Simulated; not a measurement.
# Quasiparticle gap of WS2/WSe2 (heterobilayer)

How far does one-shot GW move the PBE gap of WS2/WSe2 (heterobilayer)?

Main program and level: unnamed code; PBE, then G0W0 on it, plane waves, PAW.

## Step 1: The structure

The cell holds 6 atoms: 2 W, 2 S and 2 Se. Its edges and angles: a = 3.252 Å, b = 3.252 Å, c = 46.300 Å, α = 90.0°, β = 90.0°, γ = 120.0°. Regions: layer 1 (WS2), 3 atoms (1 W and 2 S); layer 2 (WSe2), 3 atoms (1 W and 2 Se). Vacuum lies along c.

The start is a generated structure, not a measured one. At the settings of the band run the largest force is still 0.13 eV/Å. Spin-orbit coupling is left out unless a step names it. The default PAW set here is soft_2. Its files were made with PBE. The Coulomb interaction is cut off across the vacuum.

## Step 2: Relaxing the structure

The structure is relaxed first.

This step: DFT, PBE-D3(BJ), plane waves, PAW.

File input.yaml:

```yaml
crystal:
  lattice:
    - [3.2525, 0.0, 0.0]
    - [-1.62625, 2.8167476258, 0.0]
    - [0.0, 0.0, 46.3]
  atoms:
    - { symbol: W, position: [0.3333333333, 0.6666666667, 0.4309935205] }
    - { symbol: S, position: [0.6666666667, 0.3333333333, 0.4649028078] }
    - { symbol: S, position: [0.6666666667, 0.3333333333, 0.3970842333] }
    - { symbol: W, position: [0.6666666667, 0.3333333333, 0.5668466523] }
    - { symbol: Se, position: [0.3333333333, 0.6666666667, 0.6029157667] }
    - { symbol: Se, position: [0.3333333333, 0.6666666667, 0.5307775378] }
  periodic: [true, true, false]
kpoints:
  mp_grid: { grid: [9, 9, 1] }
hamiltonian:
  xc: pbe
  dispersion: d3bj
scf:
  occupations: { method: fermi_dirac, width: 0.02 }
relax:
  f_tol: 0.01
  max_steps: 100
  cell: {}
```

Started as:

```
$ dft run input.yaml --threads 3 --pin off --max-ram 92160MiB --backend cuda --events-out ev --progress --plain --runs-dir out --devices 1 --max-vram 13GiB  # rebuilt from the run's record
```

Numbers of over 12 decimals in the logs are rounded to 6 here.

The log of the run:

```text
GPUs: using 1 of 1 available (devices: 1).
Engine: dft, x86_64-unknown-linux-gnu
Pseudopotentials: kind: paw
Pseudopotential: W, paw, valence charge 14, recommended cutoff 420 eV (normal), W.paw
Pseudopotential: S, paw, valence charge 6, recommended cutoff 420 eV (normal), S.paw
Pseudopotential: Se, paw, valence charge 16, recommended cutoff 420 eV (normal), Se.paw
Functional definition: PBE
  parameter kappa = 0.804
  parameter beta = 0.066725
  exchange = pbe_x(kappa = kappa, mu = beta*pi^2/3)
  correlation = pbe_c(beta = beta)
device memory: the entry about to start is reckoned to put 4.6 GiB on a device that reports 43.3 GiB free (of which the cap on the GPU budget leaves the run 13.0 GiB)
GPU FFT provider: cuFFT
GPU libraries: cuBLAS 13.8.2, cuFFT 12.4.0, cuSOLVER 12.3.4
Crystal: 6 atoms, lattice volume = 424.176 Å³
Basis set: ecut = 420 eV, 8435 PW (Γ), exchange–correlation on 48×48×640 points (8 copies of the dense FFT grid, shifted against one another)
Bands: 44, of which v1, the nominal top of the filled ones, is band 36 counted from 1 (35 counted from 0)
Symmetry: 6 space group operations
Space group: P3m1 (ITA 156), of the structure as read, at distance tolerance 7.5e-5 Å
k-points: 12 of 81 (time reversal used)
Non-local potential: W, projectors of the file, l = 0: 3, l = 1: 2, l = 2: 2, l = 3: 1
Non-local potential: S, projectors of the file, l = 0: 2, l = 1: 2, l = 2: 2
Non-local potential: Se, projectors of the file, l = 0: 2, l = 1: 2, l = 2: 3, l = 3: 1
PAW form: soft (Blöchl's): semilocal exchange-correlation on the pseudo side does not see the compensation charge
PAW one-centre angular grid: W, 590 points (default); XC on 64 Gauss nodes
PAW one-centre angular grid: S, 110 points (default); XC on 64 Gauss nodes
PAW one-centre angular grid: Se, 590 points (default); XC on 64 Gauss nodes
Initial density: superposition of atomic densities (neutral atoms: chi_scale 0, normalization atom), corrected by the library's trained network
Initial wavefunctions: pseudopotential atomic-orbital guess
GPU buffer pool allocated for 184320 grid points (all kernels)
GPU transforms: local potential and band sums: pruned to the plane-wave sphere, on 24×24×320
Functional: x = pbe(κ = 0.804, μ = 0.219515), c = pbe(β = 0.066725)
SCF iter   1: F=—  HF=-33518.197044 eV  |F-HF|=—  |Δ(HF+E_count)|=         —  Δρ=2.57e-3  dr2=5.19e-2  ethr=1.77e-3  ⟨swp⟩=13.8  Hψ=3235  notcnv=0
preconditioner: auto → Resta (q_TF=auto, 2.030 Å⁻¹)  ε∞=2.6  [insulator: Δε(μ)=1.031 eV  Ē_g=8.467 eV  σ=0.020 eV  W_gap=1.00  n_scr=28 (ndim 8)  ℏωp=10.8 eV  f_vac=0.716  D(μ)=0.00/eV (n_scr^D=0)  ε∞_Penn≈2.6  vacuum switching on, ρ_ref=5.2e-3 e/Å³]
SCF iter   2: F=—  HF=-33518.209647 eV  |F-HF|=—  |Δ(HF+E_count)|=   1.26e-2  Δρ=1.79e-3  dr2=7.63e-2  ethr=7.21e-5  ⟨swp⟩=4.2  Hψ=1334  notcnv=0  defer=21
SCF iter   3: F=—  HF=-33518.205368 eV  |F-HF|=—  |Δ(HF+E_count)|=   4.28e-3  Δρ=1.03e-3  dr2=4.81e-3  ethr=7.21e-5  ⟨swp⟩=3.6  Hψ=836  notcnv=0  defer=21
SCF iter   4: F=—  HF=-33518.208017 eV  |F-HF|=—  |Δ(HF+E_count)|=   2.65e-3  Δρ=4.63e-4  dr2=2.76e-3  ethr=6.69e-6  ⟨swp⟩=3.0  Hψ=1031  notcnv=0  defer=21
SCF iter   5: F=—  HF=-33518.207860 eV  |F-HF|=—  |Δ(HF+E_count)|=   1.57e-4  Δρ=1.12e-4  dr2=7.76e-5  ethr=3.84e-6  ⟨swp⟩=2.3  Hψ=708  notcnv=0  defer=21
SCF iter   6: F=—  HF=-33518.208101 eV  |F-HF|=—  |Δ(HF+E_count)|=   2.41e-4  Δρ=6.45e-5  dr2=5.23e-5  ethr=1.08e-7  ⟨swp⟩=3.6  Hψ=1098  notcnv=0  defer=21
SCF iter   7: F=—  HF=-33518.208099 eV  |F-HF|=—  |Δ(HF+E_count)|=   1.39e-6  Δρ=2.69e-5  dr2=3.13e-6  ethr=7.26e-8  ⟨swp⟩=2.7  Hψ=673  notcnv=0  defer=21
SCF iter   8: F=—  HF=-33518.208101 eV  |F-HF|=—  |Δ(HF+E_count)|=   1.49e-6  Δρ=9.15e-6  dr2=5.41e-7  ethr=4.34e-9  ⟨swp⟩=3.4  Hψ=1065  notcnv=0  defer=21
SCF iter   9: F=—  HF=-33518.208101 eV  |F-HF|=—  |Δ(HF+E_count)|=   4.58e-7  Δρ=5.41e-6  dr2=4.42e-7  ethr=7.51e-10  ⟨swp⟩=3.2  Hψ=1063  notcnv=0  defer=21
SCF iter  10: F=-33518.208101 eV  HF=-33518.208101 eV  |F-HF|=1.30e-9  |Δ(HF+E_count)|=   4.86e-9  Δρ=1.95e-6  dr2=3.55e-8  ethr=1.39e-10  ⟨swp⟩=6.0  Hψ=2775  notcnv=0
SCF 1 converged in 10 iterations: F = -33518.208101 eV  dr2 = 3.55e-8
  greatest PAW one-centre occupation: 1.000 electrons in one spin orbital (limit 2), on the Se atom at site 5 (counted from 0), in its partial waves of l = 2
relax step   1: F+E_penalty+E_count = -33518.20810139 eV  Δ(F+E_penalty+E_count) = +0.000e0 eV  max|allowed force component| = 4.997e-1 eV/Å  Δτ_max = 0.0000 Å  P = -3.441 N/m  Ω = 424.176 Å³  fix = [c, alpha, beta]  reactions: c -0.000 N/m  (10 SCF iters, dr2 threshold 1.00e-7 eV, accepted)
[...]
relax step   2: F+E_penalty+E_count = -33518.19503053 eV  Δ(F+E_penalty+E_count) = +1.307e-2 eV  max|allowed force component| = 8.036e-1 eV/Å  Δτ_max = 0.1937 Å  P = +2.217 N/m  Ω = 406.692 Å³  energy of the carried Pulay correction = +8.366e-4 eV  fix = [c, alpha, beta]  (10 SCF iters, dr2 threshold 6.00e-7 eV, rejected (line search))
[...]
relax step   3: F+E_penalty+E_count = -33518.25268056 eV  Δ(F+E_penalty+E_count) = -4.458e-2 eV  max|allowed force component| = 1.440e-1 eV/Å  Δτ_max = 0.0944 Å  P = -0.186 N/m  Ω = 414.584 Å³  energy of the carried Pulay correction = +4.547e-4 eV  fix = [c, alpha, beta]  reactions: c -0.000 N/m  (16 SCF iters, accepted)
[...]
relax step   4: F+E_penalty+E_count = -33518.25727586 eV  Δ(F+E_penalty+E_count) = -4.595e-3 eV  max|allowed force component| = 6.734e-2 eV/Å  Δτ_max = 0.0975 Å  P = -0.162 N/m  Ω = 415.082 Å³  energy of the carried Pulay correction = +4.308e-4 eV  fix = [c, alpha, beta]  reactions: c -0.000 N/m  (9 SCF iters, dr2 threshold 6.00e-7 eV, accepted)
[...]
relax step   5: F+E_penalty+E_count = -33518.25807475 eV  Δ(F+E_penalty+E_count) = -7.989e-4 eV  max|allowed force component| = 8.749e-3 eV/Å  Δτ_max = 0.0201 Å  P = +0.055 N/m  Ω = 414.860 Å³  energy of the carried Pulay correction = +4.415e-4 eV  fix = [c, alpha, beta]  reactions: c +0.000 N/m  (8 SCF iters, dr2 threshold 2.83e-7 eV, accepted)
[...]
relax step   6: F+E_penalty+E_count = -33518.25810938 eV  Δ(F+E_penalty+E_count) = -3.463e-5 eV  max|allowed force component| = 1.383e-3 eV/Å  Δτ_max = 0.0046 Å  P = -0.001 N/m  Ω = 414.945 Å³  energy of the carried Pulay correction = +4.374e-4 eV  fix = [c, alpha, beta]  reactions: c -0.000 N/m  (10 SCF iters, dr2 threshold 1.98e-9 eV, accepted)
[...]
relax step   7: F+E_penalty+E_count = -33518.25767388 eV  Δ(F+E_penalty+E_count) = +4.355e-4 eV  max|allowed force component| = 1.465e-3 eV/Å  Δτ_max = 0.0000 Å  P = -0.001 N/m  Ω = 414.945 Å³  fix = [c, alpha, beta]  reactions: c -0.000 N/m  stress off target by 8.13e-4 N/m on what of the cell is left free  SCF on the basis re-selected at this cell (its energy is not comparable with the rows above)  (8 SCF iters)
basis re-selected at this cell: Δ(F+E_penalty+E_count) = +4.355e-4 eV, ΔP = +0.000 N/m vs the last step (what re-selecting the basis moved, of the pressure what is left beyond the Pulay correction that the steps carried, after the strain that the cell walked since its last selection, with what the two solves' SCF thresholds leave and, on support functions, any second-order correction that the steps lacked; it is no m [...]
SCF converged after 8 iterations
Free energy (F): -33518.257674 eV
Harris-Foulkes:  -33518.257674 eV  (|F-HF|=9.46e-11)
Internal energy: -33518.257674 eV  (E = F + TS)
E sigma→0 (E₀):  -33518.257674 eV
Fermi energy:    -4.550415 eV
--- Per-component energies (eV) ---
  E_band       = -2278.026980
  E_kinetic    = 1356.162966
  E_local      = -415038.104433  (includes V_loc(G=0)·N_el)
  E_nonlocal   = -1132.678933
  E_hartree    = 206605.721737
  E_xc         = -938.856948
  E_vxc        = -852.034294  (∫ρ·V_xc dr)
  E_paw        = -22148.548909  (= ΣΔE_a)
  E_vpaw       = 177.185566  (= ΣTr[D̂ρ^β])
  E_aug_tail   = -0.001318  (compensation charges beyond the density's cutoff)
  E_ewald      = 197780.372590
  E_disp       = -2.324427  (pairwise vdW)
  E_smearing   = -0.000000  (= −TS)
  E_closure    = -0.000000  (closes the sum)
  Σ components = -33518.257674   (vs F -33518.257674, Δ=0.00e0)
--- Forces (eV/Å), atoms counted from 1 ---
  atom   1  W      0.00000000     0.00000000    -0.00014315
  atom   2  S      0.00000000    -0.00000000     0.00024280
  atom   3  S      0.00000000    -0.00000000    -0.00146519
  atom   4  W      0.00000000    -0.00000000     0.00005795
  atom   5  Se     0.00000000     0.00000000     0.00031850
  atom   6  Se     0.00000000     0.00000000     0.00098862
  max |Σ_I F_I| component: 4.77e-7 eV/Å
--- 2D stress c σ (N/m, compression-positive) ---
       -0.000813       0.000000      -0.000000
       -0.000000      -0.000813       0.000000
       -0.000000       0.000000      -0.000000
  P = ½ c Tr σ = -0.0008 N/m
--- Band table (eV; the first three rows and the last of 12) ---
  k-point 0: bands = [... 32 lower, -5.9984, -5.9984, -5.8499, -5.1052, -2.9253, -2.9253, -2.7345, -2.7345, ... 4 higher]
  k-point 1: bands = [... 32 lower, -6.3259, -6.1220, -5.8715, -5.3742, -3.0617, -2.9995, -2.9058, -2.5727, ... 4 higher]
  k-point 2: bands = [... 32 lower, -6.6335, -6.4862, -6.3231, -5.9881, -3.4397, -3.1908, -3.0310, -2.6939, ... 4 higher]
  k-point 11: bands = [... 32 lower, -7.9145, -7.5714, -5.7542, -5.0398, -4.0614, -3.0609, -2.7249, -2.0419, ... 4 higher]
--- Relaxed structure (6 steps of the walk, 5 accepted, 1 SCFs on fresh bases) ---
  F+E_penalty+E_count = -33518.25767388 eV   max|allowed force component| = 1.465e-3 eV/Å   (the final SCF, on the basis selected at the relaxed cell)
  cell:  # Å, volume = 414.9452 Å³
    - [3.216915, 0.0, 0]
    - [-1.608457, 2.785930, 0]
    - [0, 0, 46.3]
  atoms:
    - { symbol: W, position: [0.333333, 0.666667, 0.431503] }
    - { symbol: S, position: [0.666667, 0.333333, 0.465068] }
    - { symbol: S, position: [0.666667, 0.333333, 0.397911] }
    - { symbol: W, position: [0.666667, 0.333333, 0.566339] }
    - { symbol: Se, position: [0.333333, 0.666667, 0.603275] }
    - { symbol: Se, position: [0.333333, 0.666667, 0.529423] }
```

The job ended after 20 s (1 × NVIDIA H100 80GB HBM3 (shared by 6 runs) with 3 threads of AMD EPYC 7R13 (Zen 3), shared host; peak memory 1.1 GiB; 32 s of CPU time).

Relaxation path:

| step | energy less that of the first step (eV) | largest force component (eV/Å) | volume (Å³) |
| --- | --- | --- | --- |
| 1 | 0.0000 | 0.4997 | 424.18 |
| 2 | 0.0131 | 0.8036 | 406.69 |
| 3 | -0.0446 | 0.1440 | 414.58 |
| 4 | -0.0492 | 0.0673 | 415.08 |
| 5 | -0.0500 | 0.0087 | 414.86 |
| 6 | -0.0500 | 0.0014 | 414.95 |
| 7* | -0.0496 | 0.0015 | 414.95 |

Relaxation steps marked * repeat the geometry before them on a plane-wave basis chosen anew for their cell, so energy and pressure can jump there. Relaxation step 2 was tried and not accepted.

The run keeps the 6 symmetry operations that it works with, so distortions that break them were not tested.

| cell as run | before | after | change |
| --- | --- | --- | --- |
| a (Å) | 3.252 | 3.217 | -1.1 % |
| b (Å) | 3.252 | 3.217 | -1.1 % |

The atoms that moved most (Å, along periodic axes as changes of fractional coordinates times the final cell, across vacuum about the mean position):

| atom | dx | dy | dz | length |
| --- | --- | --- | --- | --- |
| Se6 | 0.000 | 0.000 | -0.063 | 0.063 |
| S3 | 0.000 | 0.000 | 0.038 | 0.038 |
| W1 | 0.000 | 0.000 | 0.024 | 0.024 |
| W4 | 0.000 | 0.000 | -0.023 | 0.023 |
| Se5 | 0.000 | 0.000 | 0.017 | 0.017 |
| S2 | 0.000 | 0.000 | 0.008 | 0.008 |

Final coordinates:

```xyz
6
Lattice="3.2169 0.0000 0.0000 -1.6085 2.7859 0.0000 0.0000 0.0000 46.3000" Properties=species:S:1:pos:R:3
W     0.0000    1.8573   19.9786
S     1.6085    0.9286   21.5327
S     1.6085    0.9286   18.4233
W     1.6085    0.9286   26.2215
Se    0.0000    1.8573   27.9316
Se    0.0000    1.8573   24.5123
```

The program's warnings for this run: band table not solved further.

## Step 3: The PBE band structure

Levels along a band path and on the mesh show where this functional puts the band edges.

This step: DFT, PBE, plane waves, PAW.

The cell differs from the one that the last finished run ended in (c 46.300 → 42.200 Å).

File input.yaml:

```yaml
crystal:
  lattice:
    - [3.2169147064, 0.0, 0.0]
    - [-1.6084573532, 2.7859298575, 0.0]
    - [0.0, 0.0, 42.2]
  atoms:
    - { symbol: W, position: [0.3333333333, 0.6666666667, 0.4241976863] }
    - { symbol: S, position: [0.6666666667, 0.3333333333, 0.4610237451] }
    - { symbol: S, position: [0.6666666667, 0.3333333333, 0.3873417235] }
    - { symbol: W, position: [0.6666666667, 0.3333333333, 0.5721340865] }
    - { symbol: Se, position: [0.3333333333, 0.6666666667, 0.6126582765] }
    - { symbol: Se, position: [0.3333333333, 0.6666666667, 0.5316312001] }
  periodic: [true, true, false]
kpoints:
  mp_grid: { grid: [9, 9, 1] }
  band_path:
    path:
      - [0, 0, 0]
      - [0.5, 0, 0]
      - [0.3333333333333, 0.3333333333333, 0]
      - [0, 0, 0]
    npoints: 10
hamiltonian:
  xc: pbe
scf:
  occupations: { method: fermi_dirac, width: 0.02 }
  n_extra_bands: 6
output:
  eigenvalues: true
  forces: true
  stress: true
  write_density: true
  write_potential: true
  elf: true
  volumetric_format: npy
```

The log of the run:

```text
[...]
GPUs: using 1 of 1 available (devices: 1).
[...]
GPU FFT provider: cuFFT
GPU libraries: cuBLAS 13.8.2, cuFFT 12.4.0, cuSOLVER 12.3.4
Crystal: 6 atoms, lattice volume = 378.201 Å³
Basis set: ecut = 420 eV, 7521 PW (Γ), exchange–correlation on 48×48×576 points (8 copies of the dense FFT grid, shifted against one another)
Bands: 42, of which v1, the nominal top of the filled ones, is band 36 counted from 1 (35 counted from 0)
Symmetry: 6 space group operations
[...]
k-points: 12 of 81 (time reversal used)
[...]
GPU buffer pool allocated for 165888 grid points (all kernels)
[...]
SCF iter   1: F=—  HF=-33515.923718 eV  |F-HF|=—  |Δ(HF+E_count)|=         —  Δρ=2.84e-3  dr2=7.33e-2  ethr=1.77e-3  ⟨swp⟩=13.3  Hψ=3049  notcnv=0
[...]
SCF iter  10: F=-33515.933251 eV  HF=-33515.933251 eV  |F-HF|=2.43e-8  |Δ(HF+E_count)|=   4.97e-8  Δρ=2.26e-6  dr2=3.27e-8  ethr=1.39e-10  ⟨swp⟩=25.8  Hψ=6658  notcnv=0
SCF 1 converged in 10 iterations: F = -33515.933251 eV  dr2 = 3.27e-8
  Residual-converged pass: ⟨swp⟩=1.2  Hψ=554  notcnv=0  max |occ|·‖R‖ = 7.0e-9 eV (tolerance 1.0e-8 eV)  dr2=3.27e-8  dr2_onsite=4.65e-9  max |Δocc| = 4.9e-20
[...]
NSCF: frozen V_eff on 31 k-points
WARN: The input density's exchange-correlation potential varies sharply where the density is thin. Do not read a vacuum level from v_tot or v_xc, or from such a field of the output density. On a cell that repeats whose density bears no net charge and no dipole along the vacuum's axis use v_es (v_loc + v_h of the components); under efield.dipole_correction with no amplitude use v_es + v_field, which holds any external [...]
SCF converged after 10 iterations
Free energy (F): -33515.933251 eV
[...]
Internal energy: -33515.933251 eV  (E = F + TS)
E sigma→0 (E₀):  -33515.933251 eV
Fermi energy:    -4.550865 eV
[...]
--- Forces (eV/Å), atoms counted from 1 ---
  atom   1  W      0.00000000     0.00000000    -0.09014559
  atom   2  S      0.00000000    -0.00000000    -0.02301804
  atom   3  S      0.00000000    -0.00000000    -0.11315762
  atom   4  W     -0.00000000    -0.00000000     0.07466437
  atom   5  Se     0.00000000     0.00000000     0.13213855
  atom   6  Se     0.00000000     0.00000000     0.01950714
  max |Σ_I F_I| component: 1.12e-5 eV/Å
--- 2D stress c σ (N/m, compression-positive) ---
        4.308773       0.000000       0.000000
        0.000000       4.308773       0.000000
        0.000000       0.000000       0.000000
  P = ½ c Tr σ = 4.3088 N/m
--- Band table (eV; the first three rows and the last of 12) ---
  k-point 0: bands = [... 32 lower, -5.9989, -5.9989, -5.8503, -5.1056, -2.9258, -2.9258, -2.7350, -2.7350, ... 2 higher]
  k-point 1: bands = [... 32 lower, -6.3264, -6.1224, -5.8719, -5.3746, -3.0622, -2.9999, -2.9062, -2.5732, ... 2 higher]
  k-point 2: bands = [... 32 lower, -6.6339, -6.4867, -6.3235, -5.9886, -3.4401, -3.1912, -3.0315, -2.6943, ... 2 higher]
  k-point 11: bands = [... 32 lower, -7.9149, -7.5719, -5.7547, -5.0403, -4.0618, -3.0614, -2.7253, -2.0423, ... 2 higher]
```

Run time: 9.9 s. Hardware: 1 × NVIDIA H100 80GB HBM3 (shared by 6 runs) with 3 threads; peak memory 1.1 GiB.

In the SCF lines HF is the Harris–Foulkes energy and dr2 the Hartree energy of the density residual, in eV; the loop may stop once dr2 is under the threshold and the program's other checks hold. Hψ counts applications of the Hamiltonian.

This step gave:

| Quantity | Value |
| --- | --- |
| filled bands | 36 |
| gap | 0.9785 eV |
| valence top at | K |
| conduction bottom at | K |
| least direct gap | 0.9785 eV |
| cell height | 42.2 Å |
| thickness between outer atoms | 9.508 Å |
| ionisation potential (top face) | 4.992 eV |
| electron affinity (top face) | 4.014 eV |

Over mesh and path the gap is 0.978 eV, direct, at k = (0.333, 0.333, 0.000). The program's warnings for this run: xc potential rough in thin density.

Electronic bands along the path, in eV, zero at the top of the highest nominally filled band:

| point | band 33 | band 34 | band 35 | band 36 | band 37 | band 38 | band 39 | band 40 |
| --- | --- | --- | --- | --- | --- | --- | --- | --- |
| Γ | -0.96 | -0.96 | -0.81 | -0.07 | 2.11 | 2.11 | 2.31 | 2.31 |
| halfway | -1.75 | -1.46 | -1.31 | -1.08 | 1.59 | 1.80 | 2.03 | 2.46 |
| M | -2.07 | -1.58 | -1.09 | -0.67 | 2.02 | 2.48 | 2.78 | 2.92 |
| halfway | -2.68 | -2.34 | -1.14 | -0.36 | 1.70 | 2.45 | 2.72 | 2.93 |
| K | -2.87 | -2.53 | -0.71 | 0.00 | 0.98 | 1.98 | 2.31 | 3.00 |
| halfway | -1.91 | -1.52 | -1.36 | -0.77 | 1.24 | 1.70 | 2.08 | 2.28 |
| Γ | -0.96 | -0.96 | -0.81 | -0.07 | 2.11 | 2.11 | 2.31 | 2.31 |

ELF in the ca plane at fractional y = 0.333, with atoms of S and W within 0.2 Å of it. It is the smooth field of the valence electrons, not physical close to the nuclei.

Ten even steps from '0' (0.00) to '9' (0.94), each cell a mean:
```
00002478888852237888861024554245424554310000
00014799954763247647993001232565642321000000
00025899820563247305994000122651562210000000
00014799965763247657983001332466642332100000
00001468888752236888851134554244324555421000
00000012445422322454310367776422246777653100
00000000112113321221000477776533356777764100
00000023455422223555310267776422246777652100
```
Columns run along c (16.0 Å, from fractional 0.31 to 0.69 of the cell), rows up along a (3.2 Å). Atoms in or near the plane, at fractional coordinates: S at (0.46, 0.67), S at (0.39, 0.67), W at (0.57, 0.67).

Electrostatic potential energy in the ca plane at fractional y = 0.333, with atoms of S and W within 0.2 Å of it. With pseudopotentials it is smooth inside the atoms' cores, unlike the true potential.

Ten even steps from '0' (-48 eV) to '9' (0 eV), each cell a mean:
```
99999999754688787545899999888631368889999999
99999997311278885111589999987200027899999999
99999996122168884121389999986100016899999999
99999997311378885111589999987300037899999999
99999999755787777656899999888643468889999999
99999999988876568889999998778887888778999999
99999999999875467899999987668888888667899999
99999999988876668889999998778877788778999999
```
Columns run along c (16.0 Å, from fractional 0.31 to 0.69 of the cell; values clipped at the 3rd and 97th percentile), rows up along a (3.2 Å). Atoms in or near the plane, at fractional coordinates: S at (0.46, 0.67), S at (0.39, 0.67), W at (0.57, 0.67).

(Part 1 of 2 ends here.)

[Paths, hosts, dates, memory and timing lines, banners, echoed tables and standing remarks are left out of the program output.]

[Logs are printed without paths, hosts, clocks, repeated set-up lines and the standing remarks that a program may print on its own settings, such as how far it seeks lower states.]

[Runs of the session that timed out or met a known fault of the program may be left out.]

[Cells called generated may have been cut or substituted from an entry of the Crystallography Open Database or the Materials Project.]

[Hosts, paths, dates, database ids (printed as entryN), source tags and the programs' standing remarks are cut or masked in the printed files.]
